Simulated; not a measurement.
# Scatterers in a linear Ga chain

Which defect blocks the current most, and in which spin?

Main program and level: unnamed code; DFT PBE, plane waves, PAW; relaxation of a chain's period, in the first sound run; inputs show where later runs differ.

**1. Starting point**

The cell holds 1 atom: 1 Ga. Its edges and angles: a = 7.500 Å, b = 7.500 Å, c = 2.269 Å, α = 90.0°, β = 90.0°, γ = 90.0°. Vacuum lies along a and b. The structure's axis is c.

Coordinates:

```cif
data_structure
_symmetry_space_group_name_H-M 'P 1'
_symmetry_Int_Tables_number 1
_cell_length_a 7.5000
_cell_length_b 7.5000
_cell_length_c 2.2692
_cell_angle_alpha 90.000
_cell_angle_beta 90.000
_cell_angle_gamma 90.000
_cell_volume 127.64
loop_
_atom_site_label
_atom_site_type_symbol
_atom_site_fract_x
_atom_site_fract_y
_atom_site_fract_z
_atom_site_occupancy
Ga1 Ga 0.50000 0.50000 0.00000 1
```

**2. Relaxation of atoms and period**

Band widths follow the bond lengths, so the chain is relaxed first. The atoms and the third cell vector are free; the box across stays fixed as vacuum. Moments are seeded so that a magnetic state can form if it lies lower. A Fermi-Dirac smearing is set since the result may be a metal. The pressure printed is a third of the stress's trace over the whole box, vacuum included; only the stress along the axis is relaxed.

input.yaml reads:

```yaml
crystal:
  lattice:
    - [7.5, 0.0, 0.0]
    - [0.0, 7.5, 0.0]
    - [0.0, 0.0, 2.2692]
  atoms:
    - { symbol: Ga, position: [0.5, 0.5, 0.0], spin: 0.5 }
magnetization:
  spin_polarized: true
kpoints:
  mp_grid: { grid: [1, 1, 36] }
scf:
  occupations: { method: fermi_dirac, width: 0.05 }
hamiltonian:
  xc: pbe
relax:
  cell: { fix: [a, b, alpha, beta, gamma] }
  max_steps: 60
```

Launch:

```
$ dft run input.yaml --threads 4 --pin off --max-ram 8192MiB --backend cpu --events-out ev --progress --plain --runs-dir out
```

Numbers of over 12 decimals in the logs are rounded to 6 here.

The program printed:

```text
Engine: dft, aarch64-unknown-linux-gnu
Pseudopotentials: kind: paw
Pseudopotential: Ga, paw, valence charge 13, recommended cutoff 420 eV (normal), Ga.paw
Functional definition: PBE
  parameter kappa = 0.804
  parameter beta = 0.066725
  exchange = pbe_x(kappa = kappa, mu = beta*pi^2/3)
  correlation = pbe_c(beta = beta)
Crystal: 1 atoms, lattice volume = 127.643 Å³
Basis set: ecut = 420 eV, 2511 PW (Γ), exchange–correlation on 108×108×32 points (8 copies of the dense FFT grid, shifted against one another)
Bands: 11, of which v1, the nominal top of the filled ones, is band 7 counted from 1 (6 counted from 0)
Symmetry: 16 space group operations
Space group: P4/mmm (ITA 123), of the structure as read, at distance tolerance 5.0e-5 Å
Magnetic group: BNS 123.339 (UNI 999), of the structure as read, at distance tolerance 5.0e-5 Å
k-points: 19 of 36
Non-local potential: Ga, projectors of the file, l = 0: 2, l = 1: 2, l = 2: 3, l = 3: 1
PAW form: soft (Blöchl's): semilocal exchange-correlation on the pseudo side does not see the compensation charge
PAW one-centre angular grid: Ga, 590 points (default); XC on 64 Gauss nodes
Initial density: superposition of atomic densities (neutral atoms: chi_scale 0, normalization atom)
Starting moments: Σ|m| = 0.5 μB on 1 of 1 site
Initial wavefunctions: pseudopotential atomic-orbital guess
Functional: x = pbe(κ = 0.804, μ = 0.219515), c = pbe(β = 0.066725)
iter 1 solved again at ethr=2.26e-3 eV; its pass at ethr=3.10e-3 eV (dr2=2.94e-1 eV) is discarded
SCF iter   1: F=—  HF=-3781.716980 eV  |F-HF|=—  |Δ(HF+E_count)|=         —  Δρ=2.24e-2 (↑2.24e-2 ↓2.13e-2)  dr2=2.97e-1  dr2_m=4.98e-1  M=0.063 μB ∫|m|=0.063 μB  β_m=0.30  ethr=2.26e-3  ⟨swp⟩=1.0  Hψ=3324  notcnv=0
preconditioner: auto → LDOS  [metal: Δε(μ)=0.090 eV  Ē_g=17.417 eV  σ=0.050 eV  W_gap=0.42  n_scr=12 (ndim 8)  ℏωp=11.9 eV  f_vac=0.641  D(μ)=1.11/eV (n_scr^D=8)]
spin=Collinear: LDOS preconditioning applied to the charge; magnetization (m = ρ↑ − ρ↓) channel mixes plain (no charge-response kernel on spin).
SCF iter   2: F=—  HF=-3781.688644 eV  |F-HF|=—  |Δ(HF+E_count)|=   2.83e-2  Δρ=1.57e-2 (↑1.52e-2 ↓1.57e-2)  dr2=1.58e-1  dr2_m=2.49e-1  M=0.049 μB ∫|m|=0.049 μB  β_m=0.30  ethr=2.26e-3  ⟨swp⟩=1.9  Hψ=511  notcnv=0
preconditioner: auto → none  [insulator: Δε(μ)=0.114 eV  Ē_g=17.500 eV  σ=0.050 eV  W_gap=0.51  n_scr=12 (ndim 8)  ℏωp=11.9 eV  f_vac=0.646  D(μ)=1.01/eV (n_scr^D=8)  ε∞_Penn≈1.5]
SCF iter   3: F=—  HF=-3781.648552 eV  |F-HF|=—  |Δ(HF+E_count)|=   4.01e-2  Δρ=1.09e-2 (↑9.82e-3 ↓1.09e-2)  dr2=5.43e-3  dr2_m=1.24e-1  M=0.038 μB ∫|m|=0.038 μB  β_m=0.30  ethr=1.21e-3  ⟨swp⟩=2.1  Hψ=687  notcnv=0
SCF iter   4: F=—  HF=-3781.659190 eV  |F-HF|=—  |Δ(HF+E_count)|=   1.06e-2  Δρ=7.36e-3 (↑7.28e-3 ↓7.36e-3)  dr2=1.42e-3  dr2_m=6.20e-2  M=0.031 μB ∫|m|=0.031 μB  β_m=0.30  ethr=4.18e-5  ⟨swp⟩=2.3  Hψ=914  notcnv=0
SCF iter   5: F=—  HF=-3781.664716 eV  |F-HF|=—  |Δ(HF+E_count)|=   5.53e-3  Δρ=5.16e-3 (↑5.13e-3 ↓5.16e-3)  dr2=4.16e-5  dr2_m=3.10e-2  M=0.025 μB ∫|m|=0.025 μB  β_m=0.30  ethr=1.09e-5  ⟨swp⟩=2.5  Hψ=735  notcnv=0
SCF iter   6: F=—  HF=-3781.666261 eV  |F-HF|=—  |Δ(HF+E_count)|=   1.54e-3  Δρ=3.66e-3 (↑3.61e-3 ↓3.66e-3)  dr2=6.04e-6  dr2_m=1.55e-2  M=0.020 μB ∫|m|=0.020 μB  β_m=0.30  ethr=3.20e-7  ⟨swp⟩=2.2  Hψ=792  notcnv=0
SCF iter   7: F=—  HF=-3781.667042 eV  |F-HF|=—  |Δ(HF+E_count)|=   7.81e-4  Δρ=2.57e-3 (↑2.57e-3 ↓2.57e-3)  dr2=8.40e-8  dr2_m=7.73e-3  M=0.017 μB ∫|m|=0.017 μB  β_m=0.30  ethr=4.65e-8  ⟨swp⟩=2.0  Hψ=670  notcnv=0
Mixer restart at iter 7: flushing history
spin-set hold released at iteration 7 (site moments contracting): the magnetisation degrees of freedom join the quasi-Newton model from the next iteration; the mixer history was flushed
SCF iter   8: F=—  HF=-3781.667452 eV  |F-HF|=—  |Δ(HF+E_count)|=   4.10e-4  Δρ=1.82e-3 (↑1.82e-3 ↓1.82e-3)  dr2=3.40e-8  dr2_m=3.86e-3  M=0.014 μB ∫|m|=0.014 μB  β_m=0.65  ethr=6.46e-10  ⟨swp⟩=3.1  Hψ=832  notcnv=0
SCF iter   9: F=—  HF=-3781.667929 eV  |F-HF|=—  |Δ(HF+E_count)|=   4.78e-4  Δρ=4.43e-5 (↑4.43e-5 ↓4.40e-5)  dr2=9.91e-10  dr2_m=2.28e-6  M=0.004 μB ∫|m|=0.005 μB  β_m=0.82  ethr=2.62e-10  ⟨swp⟩=3.3  Hψ=955  notcnv=0
SCF iter  10: F=—  HF=-3781.667944 eV  |F-HF|=—  |Δ(HF+E_count)|=   1.42e-5  Δρ=2.43e-5 (↑2.39e-5 ↓2.43e-5)  dr2=2.09e-9  dr2_m=6.81e-7  M=0.002 μB ∫|m|=0.003 μB  β_m=0.91  ethr=7.62e-12  ⟨swp⟩=4.9  Hψ=1380  notcnv=0
SCF iter  11: F=—  HF=-3781.667948 eV  |F-HF|=—  |Δ(HF+E_count)|=   4.61e-6  Δρ=7.17e-6 (↑7.17e-6 ↓6.07e-6)  dr2=1.87e-8  dr2_m=4.45e-8  M=0.001 μB ∫|m|=0.001 μB  β_m=0.96  ethr=7.62e-12  ⟨swp⟩=4.9  Hψ=1374  notcnv=0
SCF iter  12: F=—  HF=-3781.667948 eV  |F-HF|=—  |Δ(HF+E_count)|=   3.40e-7  Δρ=5.01e-6 (↑4.16e-6 ↓5.01e-6)  dr2=5.59e-8  dr2_m=3.29e-9  M=0.000 μB ∫|m|=0.000 μB  β_m=0.72  ethr=7.62e-12  ⟨swp⟩=4.1  Hψ=1305  notcnv=0
SCF iter  13: F=—  HF=-3781.667948 eV  |F-HF|=—  |Δ(HF+E_count)|=   3.52e-8  Δρ=1.15e-7 (↑1.12e-7 ↓1.15e-7)  dr2=1.24e-13  dr2_m=1.50e-11  M=-0.000 μB ∫|m|=0.000 μB  β_m=0.86  ethr=7.62e-12  ⟨swp⟩=3.9  Hψ=1160  notcnv=0
SCF iter  14: F=-3781.667948 eV  HF=-3781.667948 eV  |F-HF|=3.64e-12  |Δ(HF+E_count)|=  4.37e-11  Δρ=3.22e-8 (↑3.21e-8 ↓3.22e-8)  dr2=2.62e-15  dr2_m=1.21e-12  M=-0.000 μB ∫|m|=0.000 μB  ethr=1.00e-12  ⟨swp⟩=2.0  Hψ=812  notcnv=0
WARN: the starting moments were not kept: the SCF closed with an absolute magnetisation of 1.4e-6 μB, where they sum to 0.5 μB in size (1 site). That is at most 0.1 of that sum. Measured as dr2_m measures the in/out step, that magnetisation stands 1.7e-13 eV from none, at or under the dr2_threshold of 1.0e-7 eV: it is no larger than a step whose dr2_m would equal this threshold. The system may hold no moment; this SC [...]
SCF 1 converged in 14 iterations: F = -3781.667948 eV  dr2 = 2.62e-15
  greatest PAW one-centre occupation: 0.995 electrons in one spin orbital (limit 2), on the Ga atom at site 0 (counted from 0), in its partial waves of l = 2
relax step   1: F+E_penalty+E_count = -3781.66794845 eV  Δ(F+E_penalty+E_count) = +0.000e0 eV  max|allowed force component| = 0.000e0 eV/Å  Δτ_max = 0.0000 Å  P = +0.323 GPa  Ω = 127.643 Å³  fix = [a, b, alpha, beta, gamma]  reactions: a +0.197, b +0.197 GPa  (14 SCF iters, dr2 threshold 1.00e-7 eV, accepted)
Crystal: 1 atoms, lattice volume = 128.224 Å³
Initial density: handed on by an earlier stage of this run
Starting moments: Σ|m| = 0.5 μB on 1 of 1 site; this step starts from the density that it was given
Initial wavefunctions: those handed on with the density
[...]
iter 4 did not close the SCF: its close was put off for a magnetic moment that had not settled (scf_convergence_deferred on its scf_iter line)
SCF iter   4: F=-3781.669894 eV  HF=-3781.669894 eV  |F-HF|=1.54e-8  |Δ(HF+E_count)|=   1.51e-7  Δρ=4.88e-6 (↑4.27e-6 ↓4.88e-6)  dr2=1.14e-8  dr2_m=1.66e-8  M=-0.000 μB ∫|m|=0.000 μB  β_m=0.53  ethr=7.69e-10  ⟨swp⟩=4.0  Hψ=1326  notcnv=0
iter 5 did not close the SCF: its close was put off for a magnetic moment that had not settled (scf_convergence_deferred on its scf_iter line)
SCF iter   5: F=-3781.669894 eV  HF=-3781.669894 eV  |F-HF|=3.68e-10  |Δ(HF+E_count)|=   4.64e-9  Δρ=1.32e-6 (↑1.27e-6 ↓1.32e-6)  dr2=1.43e-9  dr2_m=1.10e-9  M=-0.000 μB ∫|m|=0.000 μB  β_m=0.75  ethr=8.81e-11  ⟨swp⟩=1.5  Hψ=1240  notcnv=0
iter 6 did not close the SCF: its close was put off for a magnetic moment that had not settled (scf_convergence_deferred on its scf_iter line)
SCF iter   6: F=-3781.669894 eV  HF=-3781.669894 eV  |F-HF|=1.82e-12  |Δ(HF+E_count)|=   1.50e-9  Δρ=2.28e-7 (↑1.72e-7 ↓2.28e-7)  dr2=1.83e-11  dr2_m=4.02e-11  M=-0.000 μB ∫|m|=0.000 μB  β_m=0.88  ethr=1.10e-11  ⟨swp⟩=1.1  Hψ=1226  notcnv=0
SCF iter   7: F=-3781.669894 eV  HF=-3781.669894 eV  |F-HF|=2.77e-11  |Δ(HF+E_count)|=  1.32e-10  Δρ=7.49e-8 (↑7.40e-8 ↓7.49e-8)  dr2=1.81e-13  dr2_m=6.51e-12  M=-0.000 μB ∫|m|=0.000 μB  ethr=1.00e-12  ⟨swp⟩=1.0  Hψ=1224  notcnv=0
the starting moments were not kept: the SCF closed with an absolute magnetisation of 8.5e-6 μB, where they sum to 0.5 μB in size (1 site). That is at most 0.1 of that sum. Measured as dr2_m measures the in/out step, that magnetisation stands 5.6e-12 eV from none, at or under the dr2_threshold of 1.0e-7 eV: it is no larger than a step whose dr2_m would equal this threshold.
SCF 3 converged in 7 iterations: F = -3781.669894 eV  dr2 = 1.81e-13
relax step   3: F+E_penalty+E_count = -3781.66989449 eV  Δ(F+E_penalty+E_count) = -4.418e-4 eV  max|allowed force component| = 0.000e0 eV/Å  Δτ_max = 0.0000 Å  P = +0.142 GPa  Ω = 128.728 Å³  energy of the carried Pulay correction = -3.188e-5 eV  fix = [a, b, alpha, beta, gamma]  reactions: a +0.198, b +0.198 GPa  (7 SCF iters, dr2 threshold 1.00e-7 eV, accepted)
Initial wavefunctions: pseudopotential atomic-orbital guess (no wavefunctions were taken with the density)
iter 1 solved again at ethr=4.13e-7 eV; its pass at ethr=3.10e-3 eV (dr2=5.36e-5 eV) is discarded
SCF iter   1: F=—  HF=-3781.667782 eV  |F-HF|=—  |Δ(HF+E_count)|=         —  Δρ=5.84e-5 (↑5.84e-5 ↓5.84e-5)  dr2=4.42e-7  dr2_m=6.73e-12  M=-0.000 μB ∫|m|=0.000 μB  β_m=0.30  ethr=4.13e-7  ⟨swp⟩=2.7  Hψ=3676  notcnv=0
preconditioner: auto → none  [insulator: Δε(μ)=0.220 eV  Ē_g=17.253 eV  σ=0.050 eV  W_gap=0.80  n_scr=12 (ndim 8)  ℏωp=11.8 eV  f_vac=0.666  D(μ)=0.84/eV (n_scr^D=4)  ε∞_Penn≈1.5]
SCF iter   2: F=—  HF=-3781.668697 eV  |F-HF|=—  |Δ(HF+E_count)|=   9.15e-4  Δρ=4.09e-5 (↑4.09e-5 ↓4.09e-5)  dr2=1.92e-7  dr2_m=4.60e-12  M=-0.000 μB ∫|m|=0.000 μB  β_m=0.50  ethr=3.40e-9  ⟨swp⟩=2.9  Hψ=646  notcnv=0
SCF iter   3: F=—  HF=-3781.669802 eV  |F-HF|=—  |Δ(HF+E_count)|=   1.11e-3  Δρ=1.23e-5 (↑1.23e-5 ↓1.23e-5)  dr2=2.60e-8  dr2_m=1.79e-12  M=-0.000 μB ∫|m|=0.000 μB  β_m=0.52  ethr=1.47e-9  ⟨swp⟩=2.4  Hψ=631  notcnv=0
SCF iter   4: F=—  HF=-3781.669915 eV  |F-HF|=—  |Δ(HF+E_count)|=   1.13e-4  Δρ=2.02e-6 (↑2.02e-6 ↓2.02e-6)  dr2=2.30e-9  dr2_m=6.54e-13  M=-0.000 μB ∫|m|=0.000 μB  β_m=0.55  ethr=2.00e-10  ⟨swp⟩=2.3  Hψ=700  notcnv=0
SCF iter   5: F=—  HF=-3781.669916 eV  |F-HF|=—  |Δ(HF+E_count)|=   7.05e-7  Δρ=4.24e-7 (↑4.23e-7 ↓4.24e-7)  dr2=1.72e-10  dr2_m=3.05e-13  M=-0.000 μB ∫|m|=0.000 μB  β_m=0.57  ethr=1.77e-11  ⟨swp⟩=2.9  Hψ=736  notcnv=0
SCF iter   6: F=—  HF=-3781.669934 eV  |F-HF|=—  |Δ(HF+E_count)|=   1.77e-5  Δρ=2.13e-7 (↑2.05e-7 ↓2.13e-7)  dr2=3.73e-10  dr2_m=1.28e-13  M=-0.000 μB ∫|m|=0.000 μB  β_m=0.57  ethr=1.32e-12  ⟨swp⟩=3.4  Hψ=826  notcnv=0
SCF iter   7: F=—  HF=-3781.669934 eV  |F-HF|=—  |Δ(HF+E_count)|=   2.33e-9  Δρ=1.56e-7 (↑1.49e-7 ↓1.56e-7)  dr2=2.09e-10  dr2_m=9.18e-14  M=-0.000 μB ∫|m|=0.000 μB  β_m=0.78  ethr=1.32e-12  ⟨swp⟩=1.3  Hψ=442  notcnv=0
SCF iter   8: F=-3781.669934 eV  HF=-3781.669934 eV  |F-HF|=1.82e-11  |Δ(HF+E_count)|=   3.24e-9  Δρ=1.06e-8 (↑7.32e-9 ↓1.06e-8)  dr2=1.44e-12  dr2_m=1.07e-14  M=-0.000 μB ∫|m|=0.000 μB  ethr=1.00e-12  ⟨swp⟩=4.0  Hψ=1617  notcnv=0
the starting moments were not kept: the SCF closed with an absolute magnetisation of 3.5e-7 μB, where they sum to 0.5 μB in size (1 site). That is at most 0.1 of that sum. Measured as dr2_m measures the in/out step, that magnetisation stands 9.6e-15 eV from none, at or under the dr2_threshold of 1.0e-11 eV: it is no larger than a step whose dr2_m would equal this threshold.
SCF 4 converged in 8 iterations: F = -3781.669934 eV  dr2 = 1.44e-12
relax step   4: F+E_penalty+E_count = -3781.66993365 eV  Δ(F+E_penalty+E_count) = -3.916e-5 eV  max|allowed force component| = 0.000e0 eV/Å  Δτ_max = 0.0000 Å  P = +0.142 GPa  Ω = 128.728 Å³  fix = [a, b, alpha, beta, gamma]  reactions: a +0.197, b +0.197 GPa  stress off target by 3.04e-2 GPa on what of the cell is left free  SCF on the basis re-selected at this cell (its energy is not comparable with the rows above)  (8 SCF iters)
basis re-selected at this cell: Δ(F+E_penalty+E_count) = -3.916e-5 eV, ΔP = -0.000 GPa vs the last step (what re-selecting the basis moved, of the pressure what is left beyond the Pulay correction that the steps carried, after the strain that the cell walked since its last selection, with what the two solves' SCF thresholds leave and, on support functions, any second-order correction that the steps lacked; it is no measure of the basis error at this ecutwfc). This SCF's stress stands 3.04e-2 GPa from its target on what of the cell is left free (relax.cell.stress_tol is 5.00e-2 GPa) and its largest allowed force component is 0.00e0 eV/Å (relax.f_tol is 1.00e-2 eV/Å): [rest of the remark cut]
SCF converged after 8 iterations
Magnetization: -0.0000 μB (6.5000 up, 6.5000 down)
Absolute magnetization: 0.0000 μB (∫|ρ↑−ρ↓|, with the PAW one-centre terms)
Spin contamination: 0.0000 ħ² per cell (⟨S²⟩ above its minimum at these occupations)
Per-site moments (μB) at R_I (Å): [(-4.379454253534368e-8, 0.944008)]
Free energy (F): -3781.669934 eV
Harris-Foulkes:  -3781.669934 eV  (|F-HF|=1.82e-11)
Internal energy: -3781.662109 eV  (E = F + TS)
E sigma→0 (E₀):  -3781.666021 eV
Entropy (-TS):   -0.007825 eV (-7.825 meV/atom)
Fermi energy:    -2.090901 eV
--- Per-component energies (eV) ---
  E_band       = -190.930837
  E_kinetic    = 114.074010
  E_local      = -3753.791549  (includes V_loc(G=0)·N_el)
  E_nonlocal   = 421.675938
  E_hartree    = 1744.200007
  E_xc         = -67.952488
  E_vxc        = -56.160118  (∫ρ·V_xc dr)
  E_paw        = -1985.232154  (= ΣΔE_a)
  E_vpaw       = -405.129080  (= ΣTr[D̂ρ^β])
  E_aug_tail   = -0.000117  (compensation charges beyond the density's cutoff)
  E_ewald      = -254.635756
  E_smearing   = -0.007825  (= −TS)
  E_closure    = 0.000000  (closes the sum)
  Σ components = -3781.669934   (vs F -3781.669934, Δ=0.00e0)
--- Forces (eV/Å), atoms counted from 1 ---
  atom   1  Ga     0.00000000    -0.00000000     0.00000000
  max |Σ_I F_I| component: 5.68e-29 eV/Å
--- Stress (GPa, compression-positive) ---
        0.197408       0.000000       0.000000
        0.000000       0.197408       0.000000
        0.000000       0.000000       0.030381
  P = ⅓ Tr σ = 0.1417 GPa (1.417 kbar)
--- Relaxed structure (3 steps of the walk, 3 accepted, 1 SCFs on fresh bases) ---
  F+E_penalty+E_count = -3781.66993365 eV   max|allowed force component| = 0.000e0 eV/Å   (the final SCF, on the basis selected at the relaxed cell)
  cell:  # Å, volume = 128.7284 Å³
    - [7.5, 0.0, 0.0]
    - [0.0, 7.5, 0.0]
    - [0.0, 0.0, 2.288504]
  atoms:
    - { symbol: Ga, position: [0.5, 0.5, 0.0] }
```

Elapsed: 4.7 s, on 4 threads of Arm Neoverse V1, shared host; peak memory 0.39 GiB.

The steps of the relaxation:

```csv
step,energy less that of the first step (eV),largest force component (eV/Å),pressure (GPa),volume (Å³)
1,0.0000,0.0000,0.32,127.64
2,-0.0015,0.0000,0.22,128.22
3,-0.0019,0.0000,0.14,128.73
4*,-0.0020,0.0000,0.14,128.73
```

Relaxation steps marked * repeat the geometry before them on a plane-wave basis chosen anew for their cell, so energy and pressure can jump there.

```csv
cell as run,before,after,change
c (Å),2.269,2.289,+0.9 %
```

Final coordinates:

```xyz
1
Lattice="7.5000 0.0000 0.0000 0.0000 7.5000 0.0000 0.0000 0.0000 2.2885" Properties=species:S:1:pos:R:3
Ga    3.7500    3.7500    0.0000
```

This step gave:

| Item | Value |
| --- | --- |
| energy at zero smearing | -3781.6660 eV |
| cell length along the wire | 2.289 Å |

The cell's length comes to 2.289 Å with no moment.

(Continued in part 2 of 5.)

[Logs are printed without paths, hosts, clocks, repeated set-up lines and the standing remarks that a program may print on its own settings, such as how far it seeks lower states.]

[Hosts, paths, dates, database ids (printed as entryN), source tags and the programs' standing remarks are cut or masked in the printed files.]
